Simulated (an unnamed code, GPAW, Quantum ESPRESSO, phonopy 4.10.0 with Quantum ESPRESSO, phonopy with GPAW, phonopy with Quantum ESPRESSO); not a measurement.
# AlBiTe3 (Pm-3m): converging finite-displacement phonons

Which setting is enough for the force constants of AlBiTe3 (Pm-3m)?

Program: Quantum ESPRESSO 7.5. Level of theory: DFT LDA, scalar-relativistic, plane waves, JTH PAW pseudopotentials (first level). Results are calculated unless marked as measured.

The structure was built from a prototype and need not be the compound's stable phase.

### Step 1. The structure

The structure is cubic, space group Pm-3m (No. 221). The conventional cell has a = 5.335 Å, b = 5.335 Å, c = 5.335 Å, α = 90.00°, β = 90.00°, γ = 90.00°. Nearest to Bi lie 12 Te at 3.77 Å. Nearest to Al lie 6 Te at 2.67 Å. Nearest to Te lie 2 Al at 2.67 Å and 4 Bi at 3.77 Å. Farther neighbours and most contacts between anions are not listed.

### Step 2. A first look

A cheap run with smearing and empty bands tells whether the crystal has a gap, which sets the smearing width and the k meshes later on.

This step: DFT LDA, scalar-relativistic, plane waves, PAW; PAW set soft_1 (unnamed code).

File input.yaml:

```yaml
crystal:
  lattice:
    - [5.335, 0.0, 0.0]
    - [0.0, 5.335, 0.0]
    - [0.0, 0.0, 5.335]
  atoms:
    - { symbol: Bi, position: [0.0, 0.0, 0.0] }
    - { symbol: Al, position: [0.5, 0.5, 0.5] }
    - { symbol: Te, position: [0.5, 0.5, 0.0] }
    - { symbol: Te, position: [0.5, 0.0, 0.5] }
    - { symbol: Te, position: [0.0, 0.5, 0.5] }
kpoints:
  mp_grid: { grid: [4, 4, 4] }
hamiltonian:
  xc: lda
  pseudopotentials: { kind: paw, paw: { folder: soft_1 }, xc_functional: pbe }
scf:
  occupations: { method: gaussian, width: 0.1 }
output:
  forces: true
  stress: true
  eigenvalues: true
```

On the command line:

```console
$ dft run input.yaml --threads 4 --pin off --max-ram 9216MiB --backend cpu --events-out ev --progress --plain --runs-dir out
```

Numbers of over 12 decimals in the logs are rounded to 6 here.

Log:

```text
Engine: dft, aarch64-unknown-linux-gnu
Pseudopotentials: kind: paw
Pseudopotential: Bi, paw, valence charge 15, recommended cutoff 420 eV (normal), soft_1/Bi.paw
Pseudopotential: Al, paw, valence charge 3, recommended cutoff 420 eV (normal), soft_1/Al.paw
Pseudopotential: Te, paw, valence charge 16, recommended cutoff 420 eV (normal), soft_1/Te.paw
Functional definition: SPW92
  exchange = slater_x
  correlation = pw_c
Crystal: 5 atoms, lattice volume = 151.846 Å³
Basis set: ecut = 420 eV, 2945 PW (Γ)
Bands: 40, of which v1, the nominal top of the filled ones, is band 33 counted from 1 (32 counted from 0)
Symmetry: 48 space group operations
Space group: Pm-3m (ITA 221), of the structure as read, at distance tolerance 5.3e-5 Å
k-points: 10 of 64
Non-local potential: Bi, projectors of the file, l = 0: 2, l = 1: 2, l = 2: 2, l = 3: 1
Non-local potential: Al, projectors of the file, l = 0: 2, l = 1: 2, l = 2: 1
[...]
--- Forces (eV/Å), atoms counted from 1 ---
  atom   1  Bi    -0.00000000     0.00000000    -0.00000000
  atom   2  Al     0.00000000     0.00000000    -0.00000000
  atom   3  Te     0.00000000     0.00000000    -0.00000000
  atom   4  Te     0.00000000    -0.00000000     0.00000000
  atom   5  Te     0.00000000     0.00000000     0.00000000
  max |Σ_I F_I| component: 3.43e-29 eV/Å
--- Stress (GPa, compression-positive) ---
       -3.168919      -0.000000       0.000000
       -0.000000      -3.168919       0.000000
        0.000000      -0.000000      -3.168919
  P = ⅓ Tr σ = -3.1689 GPa (-31.689 kbar)
--- Band table (eV; the first three rows and the last of 10) ---
  k-point 0: bands = [... 29 lower, 7.0166, 7.0166, 7.6045, 7.6045, 7.6045, 10.5484, 10.5484, 10.5484, ... 1 higher]
  k-point 1: bands = [... 29 lower, 6.4968, 7.2403, 7.6029, 7.6029, 8.8903, 9.2745, 9.9762, 9.9762, ... 1 higher]
  k-point 2: bands = [... 29 lower, 6.8225, 6.9434, 7.6876, 7.9131, 7.9131, 9.3432, 9.3432, 10.9646, ... 1 higher]
  k-point 9: bands = [... 29 lower, 7.6405, 9.2701, 9.2701, 9.2701, 10.2221, 10.2221, 10.2221, 11.3303, ... 1 higher]
[key lines of the parts left out:]
SCF converged after 8 iterations
Free energy (F): -33081.575113 eV
Fermi energy:    8.414977 eV
```

It took 1.1 s on 4 threads of Arm Neoverse V1, shared host; peak memory 0.44 GiB.

Worked out from the results:

```yaml
pressure: -3.169 GPa
volume_per_atom: 30.37 Å³
gap_on_the_k_mesh: 0 eV
```

No gap opens on this mesh, so smearing is kept; the start stands at -3.2 GPa.

### Step 3. Relaxing the cell, Quantum ESPRESSO LDA

A level has its own equilibrium cell, which is sought here; levels that aren't relaxed below take the first one's cell. Plane waves with JTH PAW potentials: the basis doesn't move with the atoms and converges with the cutoff.

This step: DFT LDA, scalar-relativistic, plane waves, JTH PAW pseudopotentials (Quantum ESPRESSO 7.5).

File relax.py:

```python
import os
import numpy as np
from ase.io import read, write
from ase.calculators.espresso import Espresso, EspressoProfile
from ase.constraints import FixSymmetry
from ase.optimize import BFGS
from ase.filters import FrechetCellFilter

def calculator(label):
    return Espresso(profile=EspressoProfile(command='mpirun -n 4 pw.x -nk 4', pseudo_dir=os.path.abspath('pseudo')), directory=label,
                    pseudopotentials={'Bi': 'Bi.upf', 'Al': 'Al.upf', 'Te': 'Te.upf'}, kpts=(8, 8, 8),
                    input_data=dict(ecutwfc=54.0, ecutrho=270.0, occupations='smearing', smearing='fd', degauss=0.00735, conv_thr=1e-10,
                                    mixing_beta=0.7, electron_maxstep=200, tprnfor=True, tstress=True))

atoms = read('POSCAR')
atoms.set_constraint(FixSymmetry(atoms, symprec=1e-3))
atoms.calc = calculator('relax')
opt = BFGS(FrechetCellFilter(atoms), trajectory='relax.traj')
if not opt.run(fmax=0.002, steps=80):
    raise RuntimeError('relaxation not converged')
print('cell', atoms.cell.cellpar().round(4), 'volume per atom', round(atoms.get_volume() / len(atoms), 4))
```

File POSCAR:

```
Bi Al Te
 1.0000000000000000
     5.3350000000000000    0.0000000000000000    0.0000000000000000
     0.0000000000000000    5.3350000000000000    0.0000000000000000
     0.0000000000000000    0.0000000000000000    5.3350000000000000
 Bi  Al  Te 
   1   1   3
Direct
  0.0000000000000000  0.0000000000000000  0.0000000000000000
  0.5000000000000000  0.5000000000000000  0.5000000000000000
  0.5000000000000000  0.5000000000000000  0.0000000000000000
  0.5000000000000000  0.0000000000000000  0.5000000000000000
  0.0000000000000000  0.5000000000000000  0.5000000000000000
```

On the command line:

```console
$ python relax.py
```

Log:

```text
[clock times left out]
Step          Energy          fmax
BFGS:    0   -26870.120488        0.603348
BFGS:    1   -26870.135050        0.560623
BFGS:    2   -26870.217308        0.052436
BFGS:    3   -26870.218626        0.004328
BFGS:    4   -26870.218596        0.000339
cell [ 5.216  5.216  5.216 90.    90.    90.   ] volume per atom 28.3821
```

The steps of the relaxation:

```csv
step,energy less that of the first step (eV),volume (Å³)
1,0.0000,151.85
2,-0.0146,151.06
3,-0.0968,141.15
4,-0.0981,141.97
5,-0.0981,141.91
```

```csv
"conventional cell, symmetrised",before,after,change
a (Å),5.335,5.216,-2.2 %
b (Å),5.335,5.216,-2.2 %
c (Å),5.335,5.216,-2.2 %
volume (Å³/atom),30.37,28.38,-6.5 %
```

The relaxed structure:

```cif
data_structure
_symmetry_space_group_name_H-M 'P 1'
_symmetry_Int_Tables_number 1
_cell_length_a 5.2160
_cell_length_b 5.2160
_cell_length_c 5.2160
_cell_angle_alpha 90.000
_cell_angle_beta 90.000
_cell_angle_gamma 90.000
_cell_volume 141.91
loop_
_atom_site_label
_atom_site_type_symbol
_atom_site_fract_x
_atom_site_fract_y
_atom_site_fract_z
_atom_site_occupancy
Bi1 Bi 0.00000 0.00000 0.00000 1
Al2 Al 0.50000 0.50000 0.50000 1
Te3 Te 0.50000 0.50000 0.00000 1
Te4 Te 0.50000 0.00000 0.50000 1
Te5 Te 0.00000 0.50000 0.50000 1
```

Numbers from this step:

| Property | Result |
| --- | --- |
| volume per atom | 28.38 Å³ |

The cutoff is raised for this step, since the stress converges more slowly than the forces and a low one would shrink the cell.

### Step 4. Displaced cells, Quantum ESPRESSO LDA (own cell)

At the zone centre all cells move alike, so single atoms of the unit cell are moved, by 0.02 Å along the few directions that symmetry leaves unlike. A plane-wave run of another program serves as the yardstick of the series.

File forces.py:

```python
import os
import numpy as np
from ase.io import read, write
from ase.calculators.espresso import Espresso, EspressoProfile
from glob import glob

def calculator(label):
    return Espresso(profile=EspressoProfile(command='mpirun -n 4 pw.x -nk 4', pseudo_dir=os.path.abspath('pseudo')), directory=label,
                    pseudopotentials={'Bi': 'Bi.upf', 'Al': 'Al.upf', 'Te': 'Te.upf'}, kpts=(8, 8, 8),
                    input_data=dict(ecutwfc=40.0, ecutrho=200.0, occupations='smearing', smearing='fd', degauss=0.00735, conv_thr=1e-10,
                                    mixing_beta=0.7, electron_maxstep=200, tprnfor=True, tstress=False))

forces = []
for name in sorted(glob('POSCAR-*')):
    atoms = read(name, format='vasp')
    atoms.calc = calculator(name.replace('POSCAR', 'disp'))
    forces.append(atoms.get_forces())
    print(name, 'energy', round(atoms.get_potential_energy(), 6), 'eV  largest force', round(float(abs(forces[-1]).max()), 5), 'eV/A', flush=True)
np.save('forces.npy', np.array(forces))
```

File POSCAR:

```
Bi Al Te
 1.0000000000000000
     5.2160077999999999    0.0000000000000000    0.0000000000000000
     0.0000000000000000    5.2160077999999999    0.0000000000000000
     0.0000000000000000    0.0000000000000000    5.2160077999999999
 Bi  Al  Te 
   1   1   3
Direct
  0.0000000000000000  0.0000000000000000  0.0000000000000000
  0.5000000000000000  0.5000000000000000  0.5000000000000000
  0.5000000000000000  0.5000000000000000  0.0000000000000000
  0.5000000000000000  0.0000000000000000  0.5000000000000000
  0.0000000000000000  0.5000000000000000  0.5000000000000000
```

File displace.py:

```python
import phonopy
from phonopy.interface.calculator import read_crystal_structure, write_supercells_with_displacements

cell, info = read_crystal_structure('POSCAR', interface_mode='vasp')
ph = phonopy.Phonopy(cell, supercell_matrix=[1, 1, 1], primitive_matrix='P')
ph.generate_displacements(distance=0.02)
write_supercells_with_displacements('vasp', ph.supercell, ph.supercells_with_displacements)
ph.save('phonopy_disp.yaml')
print(len(ph.supercells_with_displacements), 'displaced supercells of', len(ph.supercell), 'atoms')
```

On the command line:

```console
$ python displace.py
$ python forces.py
```

Log:

```text
POSCAR-001 energy -26870.191947 eV  largest force 0.03866 eV/A
POSCAR-002 energy -26870.190208 eV  largest force 0.18129 eV/A
POSCAR-003 energy -26870.190464 eV  largest force 0.17189 eV/A
```

The largest force components lie between 0.039 and 0.18 eV/Å. The forces are taken at 40 Ry, well under the cutoff of the relaxation, so they carry a larger basis error.

### Step 5. Force constants by phonopy, Quantum ESPRESSO LDA (own cell)

Forces over shifts give the constants, symmetry fills in the rest, and the drift of the forces is removed so that the acoustic modes vanish at Γ.

File phonons.py:

```python
import numpy as np
import phonopy

ph = phonopy.load('phonopy_disp.yaml', produce_fc=False, is_nac=False)
f = np.load('forces.npy')
ph.forces = f - f.mean(axis=1, keepdims=True)
ph.produce_force_constants()
ph.symmetrize_force_constants()
ph.run_qpoints([[0, 0, 0]])
print('THz', np.round(ph.qpoints.frequencies[0], 3))
ph.set_irreps([0, 0, 0], degeneracy_tolerance=0.05)
ph.show_irreps()
```

On the command line:

```console
$ python phonons.py
```

Log:

```text
THz [-2.181 -2.181 -2.181 -1.684 -1.684 -1.684 -0.    -0.     0.     0.406
  0.406  0.406  9.241  9.241  9.241]

-------------------------------
  Irreducible representations
-------------------------------
q-point: [0. 0. 0.]
Point group: m-3m
Point group at q-point: m-3m

Original rotation matrices:

     1         2         3         4         5         6
 --------  --------  --------  --------  --------  --------
  1  0  0  -1  0  0   0 -1  0   0  1  0  -1  0  0   1  0  0
  0  1  0   0 -1  0   1  0  0  -1  0  0   0 -1  0   0  1  0
  0  0  1   0  0 -1   0  0  1   0  0 -1   0  0  1   0  0 -1

     7         8         9        10        11        12
 --------  --------  --------  --------  --------  --------
  0  1  0   0 -1  0   1  0  0  -1  0  0   0 -1  0   0  1  0
 -1  0  0   1  0  0   0 -1  0   0  1  0  -1  0  0   1  0  0
  0  0  1   0  0 -1   0  0 -1   0  0  1   0  0 -1   0  0  1

    13        14        15        16        17        18
 --------  --------  --------  --------  --------  --------
 -1  0  0   1  0  0   0  1  0   0 -1  0   0  0  1   0  0 -1
  0  1  0   0 -1  0   1  0  0  -1  0  0   1  0  0  -1  0  0
  0  0 -1   0  0  1   0  0 -1   0  0  1   0  1  0   0 -1  0

    19        20        21        22        23        24
 --------  --------  --------  --------  --------  --------
  0  0  1   0  0 -1   0  0  1   0  0 -1   0  0  1   0  0 -1
  0 -1  0   0  1  0  -1  0  0   1  0  0   0  1  0   0 -1  0
  1  0  0  -1  0  0   0 -1  0   0  1  0  -1  0  0   1  0  0

    25        26        27        28        29        30
 --------  --------  --------  --------  --------  --------
  0  0 -1   0  0  1   0  0 -1   0  0  1   0  0 -1   0  0  1
  1  0  0  -1  0  0   0 -1  0   0  1  0  -1  0  0   1  0  0
  0 -1  0   0  1  0  -1  0  0   1  0  0   0  1  0   0 -1  0

    31        32        33        34        35        36
 --------  --------  --------  --------  --------  --------
  0  0 -1   0  0  1   0  1  0   0 -1  0   1  0  0  -1  0  0
[...]
37        38        39        40        41        42
 --------  --------  --------  --------  --------  --------
[...]
43        44        45        46        47        48
 --------  --------  --------  --------  --------  --------
[...]
Transformation matrix:

 1.000  0.000  0.000
 0.000  1.000  0.000
 0.000  0.000  1.000

Rotation matrices after transformation matrix:

     E         i        C4        S4       C4^2       sgh
 --------  --------  --------  --------  --------  --------
[...]
C4        S4       C4^2       sgh       C2        sgd
 --------  --------  --------  --------  --------  --------
[...]
C4^2       sgh       C2        sgd       C3        S6
 --------  --------  --------  --------  --------  --------
[...]
C2        sgd       C3        S6        C4        S4
 --------  --------  --------  --------  --------  --------
[...]
C3        S6        C2        sgd       C3        S6
 --------  --------  --------  --------  --------  --------
[...]
C4        S4        C3        S6        C4        S4
 --------  --------  --------  --------  --------  --------
[...]
0  1  0   0 -1  0   0  0  1   0  0 -1   0  0  1   0  0 -1
  1  0  0  -1  0  0   1  0  0  -1  0  0   0 -1  0   0  1  0

    C3        S6        C2        sgd       C3        S6
 --------  --------  --------  --------  --------  --------
  0 -1  0   0  1  0  -1  0  0   1  0  0   0 -1  0   0  1  0
  0  0  1   0  0 -1   0  0  1   0  0 -1   0  0 -1   0  0  1
 -1  0  0   1  0  0   0  1  0   0 -1  0   1  0  0  -1  0  0

    C2        sgd       C3        S6        C4        S4
 --------  --------  --------  --------  --------  --------
 -1  0  0   1  0  0   0  1  0   0 -1  0   1  0  0  -1  0  0
  0  0 -1   0  0  1   0  0 -1   0  0  1   0  0 -1   0  0  1
  0 -1  0   0  1  0  -1  0  0   1  0  0   0  1  0   0 -1  0

Character table:

  1 (  -2.181): T1u
    ( 3,   0.0) ( 3, 180.0) ( 1,   0.0) ( 1, 180.0) ( 1, 180.0) ( 1,   0.0)
    ( 1,   0.0) ( 1, 180.0) ( 1, 180.0) ( 1,   0.0) ( 1, 180.0) ( 1,   0.0)
    ( 1, 180.0) ( 1,   0.0) ( 1, 180.0) ( 1,   0.0) ( 0,   0.0) ( 0,   0.0)
    ( 1, 180.0) ( 1,   0.0) ( 0,   0.0) ( 0,   0.0) ( 1,   0.0) ( 1, 180.0)
    ( 0,   0.0) ( 0,   0.0) ( 1, 180.0) ( 1,   0.0) ( 0,   0.0) ( 0,   0.0)
    ( 1,   0.0) ( 1, 180.0) ( 0,   0.0) ( 0,   0.0) ( 1,   0.0) ( 1, 180.0)
    ( 0,   0.0) ( 0,   0.0) ( 1, 180.0) ( 1,   0.0) ( 0,   0.0) ( 0,   0.0)
    ( 1, 180.0) ( 1,   0.0) ( 0,   0.0) ( 0,   0.0) ( 1,   0.0) ( 1, 180.0)

  4 (  -1.684): T2u
    ( 3,   0.0) ( 3, 180.0) ( 1, 180.0) ( 1,   0.0) ( 1, 180.0) ( 1,   0.0)
    ( 1, 180.0) ( 1,   0.0) ( 1, 180.0) ( 1,   0.0) ( 1,   0.0) ( 1, 180.0)
    ( 1, 180.0) ( 1,   0.0) ( 1,   0.0) ( 1, 180.0) ( 0,   0.0) ( 0,   0.0)
    ( 1,   0.0) ( 1, 180.0) ( 0,   0.0) ( 0,   0.0) ( 1, 180.0) ( 1,   0.0)
    ( 0,   0.0) ( 0,   0.0) ( 1,   0.0) ( 1, 180.0) ( 0,   0.0) ( 0,   0.0)
    ( 1, 180.0) ( 1,   0.0) ( 0,   0.0) ( 0,   0.0) ( 1, 180.0) ( 1,   0.0)
    ( 0,   0.0) ( 0,   0.0) ( 1,   0.0) ( 1, 180.0) ( 0,   0.0) ( 0,   0.0)
    ( 1,   0.0) ( 1, 180.0) ( 0,   0.0) ( 0,   0.0) ( 1, 180.0) ( 1,   0.0)

  7 (  -0.000): T1u
[...]
10 (   0.406): T1u
[...]
13 (   9.241): T1u
    ( 3,   0.0) ( 3, 180.0) ( 1,   0.0) ( 1, 180.0) ( 1, 180.0) ( 1,   0.0)
    ( 1,   0.0) ( 1, 180.0) ( 1, 180.0) ( 1,   0.0) ( 1, 180.0) ( 1,   0.0)
    ( 1, 180.0) ( 1,   0.0) ( 1, 180.0) ( 1,   0.0) ( 0,   0.0) ( 0,   0.0)
    ( 1, 180.0) ( 1,   0.0) ( 0,   0.0) ( 0,   0.0) ( 1,   0.0) ( 1, 180.0)
    ( 0,   0.0) ( 0,   0.0) ( 1, 180.0) ( 1,   0.0) ( 0,   0.0) ( 0,   0.0)
    ( 1,   0.0) ( 1, 180.0) ( 0,   0.0) ( 0,   0.0) ( 1,   0.0) ( 1, 180.0)
    ( 0,   0.0) ( 0,   0.0) ( 1, 180.0) ( 1,   0.0) ( 0,   0.0) ( 0,   0.0)
    ( 1, 180.0) ( 1,   0.0) ( 0,   0.0) ( 0,   0.0) ( 1,   0.0) ( 1, 180.0)
```

Numbers from this step:

```
highest optical zone-centre mode (no LO-TO term) : 308.2 cm⁻¹
lowest optical zone-centre mode                  : -72.73 cm⁻¹
```

No LO-TO term; unit eigenvectors of the mass-weighted matrix. The modes at Γ (shares of kinetic energy by element, %) (negative means imaginary):

```csv
mode,frequency (cm⁻¹),symmetry,Bi %,Al %,Te %
1,-72.7,T1u,48,1,51
2,-72.7,T1u,48,1,51
3,-72.7,T1u,48,1,51
4,-56.2,T2u,0,0,100
5,-56.2,T2u,0,0,100
6,-56.2,T2u,0,0,100
7,0.0,T1u,34,4,62
8,0.0,T1u,34,4,62
9,0.0,T1u,34,4,62
10,13.5,T1u,18,22,59
11,13.5,T1u,18,22,59
12,13.5,T1u,18,22,59
13,308.2,T1u,0,72,28
14,308.2,T1u,0,72,28
15,308.2,T1u,0,72,28
```

Displacements in mode 1 (-72.7 cm⁻¹), the largest set to 1:
```
Bi1 -0.02  1.00  0.18
Al2 -0.01  0.47  0.08
Te3  0.02 -0.92  0.02
Te4  0.02  0.11 -0.16
Te5  0.00 -0.92 -0.16
```

Displacements in mode 12 (13.5 cm⁻¹), the largest set to 1:
```
Bi1  0.00 -0.32 -0.16
Al2  0.01  1.00  0.48
Te3  0.00 -0.19  0.34
Te4  0.00  0.70 -0.09
Te5  0.01 -0.19 -0.09
```

The lowest optical mode at Γ is imaginary, 73i cm⁻¹.

### Step 6. Displaced cells, k mesh 11×11×11

Forces are sums over the zone, so the k mesh is scanned at a fixed cell. Atomic orbitals (sz(dzp)) on a grid make a smaller and less complete basis than plane waves.

This step: DFT LDA, scalar-relativistic, numerical atomic orbitals (sz(dzp)), GPAW PAW setups (GPAW 26.7.0).

File forces.py:

```python
import os
import numpy as np
from ase.io import read, write
from gpaw import GPAW, FermiDirac
from glob import glob
from ase.parallel import parprint, world

def calculator(label):
    return GPAW(mode='lcao', basis='sz(dzp)', h=0.14, xc='LDA', kpts={'size': (11, 11, 11), 'gamma': True},
                occupations=FermiDirac(0.1), convergence={'density': 1e-7}, maxiter=200, txt=label + '.txt')

forces = []
for name in sorted(glob('POSCAR-*')):
    atoms = read(name, format='vasp')
    atoms.calc = calculator(name.replace('POSCAR', 'disp'))
    forces.append(atoms.get_forces())
    parprint(name, 'energy', round(atoms.get_potential_energy(), 6), 'eV  largest force', round(float(abs(forces[-1]).max()), 5), 'eV/A', flush=True)
if world.rank == 0:
    np.save('forces.npy', np.array(forces))
```

POSCAR is that of step 4.

displace.py is that of step 4.

On the command line:

```console
$ python displace.py
$ mpirun -n 4 gpaw python forces.py
```

Log:

```text
POSCAR-001 energy -15.216134 eV  largest force 0.03633 eV/A
POSCAR-002 energy -15.213662 eV  largest force 0.28323 eV/A
POSCAR-003 energy -15.213983 eV  largest force 0.26769 eV/A
```

The largest force components lie between 0.036 and 0.28 eV/Å.

(Part 1 of 3 ends here.)

[Host names and launcher messages were left out of these logs when they were recorded.]

[Logs are printed without paths, hosts, clocks, repeated set-up lines and the standing remarks that a program may print on its own settings, such as how far it seeks lower states.]

[Hosts, paths, dates, database ids (printed as entryN), source tags and the programs' standing remarks are cut or masked in the printed files.]
